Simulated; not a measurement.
## How fast states decay through NaYI4

A new crystal, NaYI4: structure, gap and complex bands. It is built by putting I for F in the NaYF4 structure of space group P4/mmm, with the volume rescaled by atomic radii. The parent structure comes from the Materials Project.

Program: an electronic-structure code. Level of theory: PBEsol DFT, plane waves, PAW files, in the first sound run; inputs show where later runs differ. Results are calculated unless marked as measured.

Report form: the programs' logs are mostly left out.

The structure was built from a prototype and need not be the compound's stable phase.

## (1) The structure

Symmetry: P4/mmm, No. 123, tetragonal system. The conventional cell has a = 4.725 Å, b = 4.725 Å, c = 6.782 Å, α = 90.00°, β = 90.00°, γ = 90.00°. Nearest to Na lie 8 I at 2.97 Å. Nearest to Y lie 8 I at 2.85 Å. Nearest to I lie 2 Y at 2.85 Å and 2 Na at 2.97 Å and 1 I at 3.17 Å. It derives from NaYF4. I for F in the NaYF4 structure of space group P4/mmm. Farther neighbours and most contacts between anions are not listed.

## (2) Cell and atoms at rest

The substituted atoms don't fit the parent's cell, so cell and atoms relax together. A small smearing keeps the run stable in case the gap closes on the way.

input.yaml

```yaml
crystal:
  lattice:
    - [4.7253120091, 0.0, 0.0]
    - [0.0, 4.7253120091, 0.0]
    - [0.0, 0.0, 6.781877407]
  atoms:
    - { symbol: Na, position: [0.0, 0.0, 0.0] }
    - { symbol: "Y", position: [0.5, 0.5, 0.5] }
    - { symbol: I, position: [0.5, 0.0, 0.73387451] }
    - { symbol: I, position: [0.0, 0.5, 0.26612549] }
    - { symbol: I, position: [0.5, 0.0, 0.26612549] }
    - { symbol: I, position: [0.0, 0.5, 0.73387451] }
kpoints:
  mp_grid: { grid: [6, 6, 4] }
scf:
  occupations: { method: gaussian, width: 0.03 }
hamiltonian:
  xc: pbesol
output:
  forces: true
  stress: true
relax:
  f_tol: 0.02
  max_steps: 60
  cell: {}
```

Command:

```console
$ dft run input.yaml --threads 2 --pin off --max-ram 4096MiB --backend cpu --events-out ev --progress --plain --runs-dir out
```

It took 76 s on 2 threads of Arm Neoverse V2, shared host; peak memory 0.64 GiB.

Step by step:

```
step  energy less that of the first step (eV)  largest force component (eV/Å)  pressure (GPa)  volume (Å³)
   1                                   0.0000                          2.0143           26.48       151.43
   2                                  -2.9166                          0.0871           10.43       174.85
   3                                  -3.9111                          0.2338            3.05       200.94
   4                                  -4.0384                          0.0492            0.68       212.14
   5                                  -4.0460                          0.0009            0.04       215.67
   6                                  -4.0460                          0.0009            0.00       215.90
  7*                                  -4.0924                          0.0016            0.51       215.90
   8                                  -4.0987                          0.0074            0.11       219.18
   9                                  -4.0990                          0.0078            0.03       220.33
 10*                                  -4.0994                          0.0078            0.02       220.33
```

Relaxation steps marked * repeat the geometry before them on a plane-wave basis chosen anew for their cell, so energy and pressure can jump there.

The run keeps the 16 symmetry operations that it works with, so distortions that break them were not tested.

```csv
cell as run,before,after,change
a (Å),4.725,5.323,+12.7 %
b (Å),4.725,5.323,+12.7 %
c (Å),6.782,7.775,+14.6 %
volume (Å³/atom),25.24,36.72,+45.5 %
```

Final coordinates:

```
Na Y I
1.0
     5.32335    0.00000    0.00000
     0.00000    5.32335    0.00000
     0.00000    0.00000    7.77493
Na Y I
1 1 4
Direct
  0.00000 0.00000 0.00000
  0.50000 0.50000 0.50000
  0.50000 0.00000 0.73469
  0.00000 0.50000 0.26531
  0.50000 0.00000 0.26531
  0.00000 0.50000 0.73469
```

Numbers from this step:

- free energy: -35007.2125 eV
- Fermi energy: 6.642 eV
- pressure: 0.02375 GPa

The largest force component on a free atom ends at 0.0078 eV/Å.

## (3) The bulk crystal and its band edges

The energy window and the wavevectors of the next steps follow from the band edges, so these are searched first, off the mesh as well.

input.yaml

```yaml
crystal:
  lattice:
    - [5.3233546622, 0.0, 0.0]
    - [0.0, 5.3233546622, 0.0]
    - [0.0, 0.0, 7.7749318077]
  atoms:
    - { symbol: Na, position: [0.0, 0.0, 0.0] }
    - { symbol: "Y", position: [0.5, 0.5, 0.5] }
    - { symbol: I, position: [0.5, 0.0, 0.73469474] }
    - { symbol: I, position: [0.0, 0.5, 0.26530526] }
    - { symbol: I, position: [0.5, 0.0, 0.26530526] }
    - { symbol: I, position: [0.0, 0.5, 0.73469474] }
kpoints:
  mp_grid: { grid: [6, 6, 4] }
  band_path: { path: [VBM, CBM], npoints: 30 }
scf:
  occupations: { method: fixed }
hamiltonian:
  xc: pbesol
output:
  eigenvalues: true
  write_potential: true
  write_density: true
  volumetric_format: npy
  elf: true
```

The job ended after 43 s (2 threads; peak memory 0.64 GiB; 84 s of CPU time).

This step gave:

```yaml
fermi_energy: 6.123 eV
gap_on_the_k_mesh: 1.038 eV
gap_on_path: 1.038 eV, by band count; negative where bands overlap
direct_gap_on_path: 1.351 eV
edge_places_on_path: 0, 0.8346 1/A along the path
```

Electronic bands along the path, in eV, zero at the Fermi level (highest filled level under fixed occupations); v1 is the highest filled band, c1 the lowest empty one:

```
  point     v4     v3     v2     v1    c1    c2    c3    c4
    VBM  -1.21  -0.52  -0.39   0.00  1.35  1.36  2.60  2.60
halfway  -1.22  -0.96  -0.84  -0.47  1.57  1.70  2.62  2.83
    CBM  -1.05  -0.88  -0.88  -0.42  1.04  1.48  2.73  3.27
```

Electrostatic potential energy in the ac plane at fractional y = 0.000, with atoms of Na and I within 0.2 Å of it. With pseudopotentials it is smooth inside the atoms' cores, unlike the true potential.

Ten even steps from '0' (-16 eV) to '9' (11 eV), each cell a mean:
```
005899999998720
247899888898863
778887534688887
889973122168998
999861598238999
999861699327999
999971375148999
999985111379999
999998766789999
999999988999999
999999999999999
999999878899999
999997423589999
999973122158999
999961599238999
999861699327999
999972254148999
888986212478888
567898767888875
026899999998740
004789999998610
```
Columns run along a (5.3 Å; values clipped at the 3rd and 97th percentile), rows up along c (7.8 Å). Atoms in or near the plane, at fractional coordinates: Na at (0.00, 0.00), I at (0.50, 0.73), I at (0.50, 0.27).

Valence density in the ac plane at fractional y = 0.000, with atoms of Na and I within 0.2 Å of it. It is the smooth field of the valence electrons, not physical close to the nuclei.

Ten steps, logarithmic in the rise over the least value, from '_' (0 e/Å³) to '@' (18 e/Å³), each cell a mean:
```
@@##::__________________..==%%
++--..____..........______..==
________..::::----::....______
______..::--==**++==::..______
______..::==##@@%%**--..______
______..::==%%@@@@**--::______
______..::--**%%##++--..______
________..::--====--::..______
__________..::::::....________
____________........__________
______________....____________
__________..........__________
________..::------::..________
________..--++****==::..______
______..::==##@@@@**--..______
______..::==%%@@@@**--::______
______..::--**####++--..______
________..::--====--::..______
::..______..::::::....______::
##++..________....________--**
@@%%--__________________..++@@
```
Columns run along a (5.3 Å), rows up along c (7.8 Å). Atoms in or near the plane, at fractional coordinates: Na at (0.00, 0.00), I at (0.50, 0.73), I at (0.50, 0.27).

ELF in the ac plane at fractional y = 0.000, with atoms of Na and I within 0.2 Å of it. It is the smooth field of the valence electrons, not physical close to the nuclei.

Values, 21 rows by 15 columns, each cell a mean:
```
0.44 0.58 0.31 0.02 0.07 0.19 0.23 0.25 0.24 0.22 0.15 0.03 0.09 0.49 0.54
0.53 0.37 0.08 0.07 0.40 0.65 0.69 0.70 0.70 0.68 0.57 0.23 0.03 0.19 0.48
0.10 0.04 0.05 0.34 0.73 0.80 0.74 0.70 0.71 0.77 0.80 0.59 0.16 0.03 0.07
0.01 0.02 0.18 0.60 0.81 0.73 0.62 0.52 0.55 0.67 0.78 0.76 0.41 0.08 0.01
0.01 0.05 0.28 0.68 0.77 0.65 0.40 0.26 0.29 0.53 0.71 0.77 0.52 0.14 0.02
0.01 0.04 0.28 0.67 0.74 0.61 0.31 0.37 0.27 0.46 0.69 0.76 0.51 0.14 0.02
0.01 0.03 0.23 0.61 0.75 0.64 0.47 0.29 0.35 0.56 0.70 0.73 0.45 0.11 0.02
0.01 0.02 0.15 0.48 0.71 0.70 0.63 0.58 0.60 0.66 0.73 0.64 0.33 0.07 0.01
0.00 0.01 0.07 0.25 0.48 0.62 0.64 0.63 0.63 0.64 0.57 0.39 0.16 0.03 0.01
0.00 0.01 0.02 0.07 0.14 0.23 0.29 0.32 0.31 0.27 0.19 0.11 0.04 0.01 0.00
0.00 0.00 0.01 0.04 0.08 0.13 0.16 0.18 0.18 0.15 0.10 0.06 0.03 0.01 0.00
0.00 0.01 0.04 0.15 0.31 0.45 0.51 0.53 0.52 0.49 0.39 0.24 0.09 0.02 0.00
0.00 0.02 0.11 0.38 0.64 0.70 0.66 0.63 0.63 0.68 0.70 0.54 0.25 0.05 0.01
0.01 0.03 0.20 0.56 0.74 0.67 0.57 0.47 0.50 0.62 0.72 0.70 0.40 0.09 0.01
0.01 0.04 0.26 0.65 0.74 0.62 0.36 0.25 0.25 0.50 0.69 0.75 0.49 0.12 0.02
0.01 0.05 0.29 0.68 0.76 0.62 0.33 0.33 0.26 0.48 0.70 0.77 0.53 0.14 0.02
0.01 0.04 0.24 0.66 0.80 0.69 0.53 0.38 0.42 0.61 0.75 0.78 0.48 0.11 0.02
0.02 0.02 0.10 0.48 0.79 0.77 0.69 0.64 0.66 0.73 0.80 0.70 0.28 0.04 0.02
0.33 0.17 0.04 0.16 0.58 0.76 0.76 0.74 0.74 0.77 0.72 0.40 0.07 0.07 0.26
0.57 0.55 0.20 0.03 0.19 0.40 0.47 0.49 0.49 0.45 0.33 0.09 0.05 0.37 0.59
0.27 0.55 0.38 0.03 0.03 0.07 0.09 0.09 0.09 0.08 0.06 0.02 0.13 0.55 0.43
```
Columns run along a (5.3 Å), rows up along c (7.8 Å). Atoms in or near the plane, at fractional coordinates: Na at (0.00, 0.00), I at (0.50, 0.73), I at (0.50, 0.27).

The searched edges give 1.04 eV, as on the mesh.

## (4) Complex bands, plane (100)

This step: PBEsol DFT, plane waves, PAW files; complex bands by layer matching along the plane's normal.

The same crystal is laid in a cell whose first two vectors span the (100) plane (indices of the standard conventional cell, whose axes can be ordered otherwise than in the bulk input). At fixed energy and wavevector in the plane the solver finds all kz, real and complex. A few wavevectors are listed, (0, 0) and (-0.5, 0) in units of the plane's reciprocal vectors; the slowest state needn't be among them.

input.yaml

```yaml
crystal:
  lattice:
    - [5.323354662, 0.0, 0.0]
    - [0.0, 7.774931808, 0.0]
    - [0.0, 0.0, 5.323354662]
  atoms:
    - { symbol: Na, position: [0.0, 0.0, 0.0] }
    - { symbol: "Y", position: [0.5, 0.5, 0.5] }
    - { symbol: I, position: [0.0, 0.73469474, 0.5] }
    - { symbol: I, position: [0.5, 0.26530526, 0.0] }
    - { symbol: I, position: [0.0, 0.26530526, 0.5] }
    - { symbol: I, position: [0.5, 0.73469474, 0.0] }
kpoints:
  mp_grid: { grid: [4, 4, 4] }
scf:
  occupations: { method: fixed }
hamiltonian:
  xc: pbesol
output:
  eigenvalues: true
  transmission:
    leads: [[0, 0]]
    kpoints: [[0.0, 0.0], [-0.5, 0.0]]
    e_range: [-1.0, 2.04]
    de: 0.06
```

Elapsed: 2.6 min, on 2 threads; peak memory 1.2 GiB.

A gap read on the k-mesh alone can miss the band edges.

This step gave:

* free energy: -35007.2106 eV
* Fermi energy: 6.124 eV
* gap on the k-mesh: 1.036 eV
* level to which the leads are filled: 0.5182 eV from the Fermi level
* decay constant at the filling level, zone centre: 0.1905 Å⁻¹
* decay constant at the filling level, slowest listed point: 0.1905 Å⁻¹

K parallel (0, 0); values up to 1.5 1/Å, a degenerate pair printed once or twice; energies at which all values exceed this have no row. The Im kz of the slowest decaying states by energy, zero at the highest filled level on the SCF mesh:

```
energy (eV)  decay 1 (Å⁻¹)  decay 2 (Å⁻¹)  decay 3 (Å⁻¹)  decay 4 (Å⁻¹)
      -1.00         0.0582         0.0702          0.213          0.447
      -0.88         0.0187          0.104          0.125          0.455
      -0.76          0.131          0.132          0.140          0.159
      -0.64          0.152          0.182          0.183          0.187
      -0.52          0.167          0.202          0.211          0.219
      -0.40         0.0901          0.179          0.204          0.217
      -0.28          0.188          0.226          0.229          0.272
      -0.16          0.195          0.238          0.270          0.293
      -0.04          0.200          0.245          0.303          0.310
       0.02          0.201          0.247          0.317          0.318
       0.08          0.202          0.249          0.326          0.331
       0.20          0.202          0.252          0.339          0.354
       0.32          0.200          0.252          0.351          0.370
       0.44          0.195          0.251          0.359          0.362
       0.56          0.185          0.248          0.348          0.371
       0.68          0.171          0.242          0.337          0.379
       0.80          0.148          0.234          0.326          0.387
       0.92          0.111          0.222          0.315          0.378
       1.04          0.206          0.305          0.343          0.399
       1.16          0.185          0.295          0.301          0.404
       1.28          0.154          0.247          0.285          0.405
       1.40          0.102          0.148          0.275          0.399
       1.52          0.125          0.265          0.391          0.415
       1.64          0.178          0.255          0.382          0.418
       1.76          0.202          0.244          0.371          0.420
       1.88          0.215          0.232          0.359          0.421
       2.00          0.219          0.221          0.345          0.421
```

K parallel (0, 0). Re kz of states that move upwards against energy, zero at the highest filled level on the SCF mesh:

```csv
energy (eV),channel 1 (Å⁻¹),channel 2 (Å⁻¹)
-1.00,-0.159,-0.138
-0.88,-0.0138,-0.0124
-0.82,-0.454,-
-0.70,-0.347,-
-0.58,-0.258,-
-0.46,-0.139,-
-0.40,-,-
-0.28,-,-
-0.16,-,-
-0.04,-,-
0.02,-,-
0.14,-,-
0.26,-,-
0.32,-,-
0.44,-,-
0.56,-,-
0.68,-,-
0.74,-,-
0.86,-,-
0.98,-,-
1.04,0.0210,-
1.16,0.133,-
1.28,0.205,-
1.40,0.291,-
1.46,-,-
1.58,0.129,-
1.70,0.207,-
1.82,0.286,-
1.88,0.332,-
2.00,0.486,-
```

K parallel (-0.5, 0); values up to 1.5 1/Å, a degenerate pair printed once or twice; energies at which all values exceed this have no row. Table of Im kz of the slowest decaying states by energy, zero at the highest filled level on the SCF mesh:

```
energy (eV)  decay 1 (Å⁻¹)  decay 2 (Å⁻¹)  decay 3 (Å⁻¹)  decay 4 (Å⁻¹)
      -1.00          0.120          0.373          0.575          0.618
      -0.88          0.389          0.566          0.689          0.843
      -0.76          0.272          0.404          0.556          0.736
      -0.64          0.355          0.418          0.545          0.770
      -0.52          0.409          0.431          0.533          0.749
      -0.40         0.0990          0.444          0.449          0.519
      -0.28          0.105          0.137          0.456          0.482
      -0.16          0.152          0.163          0.467          0.488
      -0.04          0.183          0.187          0.471          0.477
       0.02         0.0471          0.191          0.202          0.461
       0.08         0.0936          0.199          0.217          0.432
       0.20          0.146          0.212          0.244          0.399
       0.32          0.182          0.223          0.271          0.375
       0.44          0.209          0.232          0.308          0.353
       0.56          0.232          0.239          0.329          0.331
       0.68          0.245          0.252          0.309          0.322
       0.80          0.249          0.268          0.284          0.313
       0.92          0.252          0.257          0.282          0.301
       1.04          0.224          0.254          0.285          0.294
       1.16          0.182          0.254          0.263          0.264
       1.28          0.116          0.157          0.208          0.253
       1.40          0.111          0.251          0.317          0.320
       1.52          0.247          0.320          0.335          0.698
       1.64          0.116          0.241          0.322          0.348
       1.76          0.160          0.234          0.321          0.358
       1.88          0.182          0.225          0.317          0.368
       2.00          0.195          0.212          0.310          0.377
```

K parallel (-0.5, 0). Table of Re kz of states that move upwards by energy, zero at the highest filled level on the SCF mesh:

```csv
energy (eV),channel 1 (Å⁻¹),channel 2 (Å⁻¹),channel 3 (Å⁻¹),channel 4 (Å⁻¹)
-1.000,0.214,0.327,-,-
-0.820,0.257,0.372,0.395,-
-0.580,0.318,0.447,0.512,-
-0.400,0.369,0.554,-,-
-0.220,0.429,-,-,-
0.020,-,-,-,-
0.200,-,-,-,-
0.380,-,-,-,-
0.620,-,-,-,-
0.800,-,-,-,-
0.980,-,-,-,-
1.220,-,-,-,-
1.400,-0.484,-0.474,-,-
1.580,-0.328,-,-,-
1.820,-0.192,-,-,-
2.000,-0.0572,-,-,-
```

At the listed wavevectors the last open channel is at -0.04 eV and the next at +1.04 eV on the grid. At +0.50 eV, the grid energy nearest the filling level (the middle of the gap on the SCF mesh), the slowest state at the listed wavevectors decays with κ = 0.191 Å⁻¹, its amplitude falling by e over 5.2 Å. Through 1 nm of this crystal that state's transmission falls by exp(−2 × 0.191 Å⁻¹ × 10 Å) = 0.022.

## (5) Decay over the two-dimensional zone

The listed points could miss the slowest state, so one energy near mid-gap is solved on a mesh of 8×8.

input.yaml, as its differences from that of step 4:

```diff
@@ -20,6 +20,2 @@
   eigenvalues: true
-  transmission:
-    leads: [[0, 0]]
-    kpoints: [[0.0, 0.0], [-0.5, 0.0]]
-    e_range: [-1.0, 2.04]
-    de: 0.06
+  transmission: { leads: [[0, 0]], kmesh: [8, 8], e_range: [0.52, 0.53], de: 0.05 }
```

It took 2.9 min on 2 threads; peak memory 1.5 GiB.

This step gave:

```yaml
least_decay_constant_on_the_mesh: 0.1889 Å⁻¹
```

Slowest decay constant (1/Å; 0 where a channel is open) over k1 and k2. At 0.5200 eV from the Fermi level.

Ten even steps from '_' (0.189) to '@' (0.284):
```
--++@@**__**@@++
==++@@**__**@@++
--**@@##__##@@**
--**@@##__##@@**
--**@@##__##@@**
==++@@**__**@@++
--++@@**__**@@++
--**@@**__**@@**
```
Columns: k1 (b1) from -0.5 to 0.375; rows upwards: k2 (b2) from -0.5 to 0.375.

The least value on the mesh is 0.189 Å⁻¹ at +0.52 eV. At that energy the listed points give about 0.189 Å⁻¹ by interpolation, so the mesh holds no clearly slower state.

(Part 1 of 2 ends here.)

[Logs are printed without paths, hosts, clocks, repeated set-up lines and the standing remarks that a program may print on its own settings, such as how far it seeks lower states.]

[Hosts, paths, dates, database ids (printed as entryN), source tags and the programs' standing remarks are cut or masked in the printed files.]

[New means built here by substitution; the compound itself may be known and measured.]
